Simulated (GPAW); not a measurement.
# Polarising 1T-PdS2 monolayer with a field along the normal

The dipole of the cell at several fields, atoms fixed. What does the strongest field give, and what length does the slope stand for?

Set-up. GPAW 26.7.0, plane waves (400 eV), PAW setups, PBE, 9×9 mesh, a dipole layer in the vacuum; geometry relaxed without an applied field with GPAW. The cell's area is 10.94 Å², and e/ε0 = 180.95 V Å.

Results, with one row withheld:

```tsv
field (V/Å)	dipole (e Å)
−0.2	−0.0545
−0.1	−0.0273
−0.05	−0.0136
0.05	0.0136
0.1	0.0273
0.2	0.0545
0.3	?
```

Q: What is the dipole at 0.3 V/Å?

**Working.** A line through the 6 points has the slope α = 0.273 e Å per V/Å and the intercept p₀ = 0.0000 e Å (r.m.s. residual 3.1e−05). At 0.3 V/Å it gives p = 0.0000 + 0.273 × 0.3 = 0.0818 e Å; the run gives 0.0818 e Å, so the response stays linear to 0.0 % of the induced part. Dividing by ε0 and the area: α/(ε0 A) = 0.273 × 180.95 / 10.94 = 4.51 Å, against 2.49 Å between the outer nuclei. For a gapped layer this length is t(1 − 1/ε), so it fixes ε only once a thickness t is chosen.

**Limits.** This is the electronic response alone; ions that move would add to it in polar layers. No run was spin-polarised, so magnetic states weren't tested.

Wall times in the study that this comes from, which may hold more runs than are used here (GPAW, PBE, PdS2, 3 atoms, k-mesh 9×9), all on 1 thread of Arm Neoverse V2, shared host:

| run | cutoff | runs | wall time |
| --- | --- | --- | --- |
| relaxation | 600 eV | 1 | 6.1 min |
| whole script | 400 eV | 8 | 29 s to 2 min each |

[Logs are printed without paths, hosts, clocks, repeated set-up lines and the standing remarks that a program may print on its own settings, such as how far it seeks lower states.]
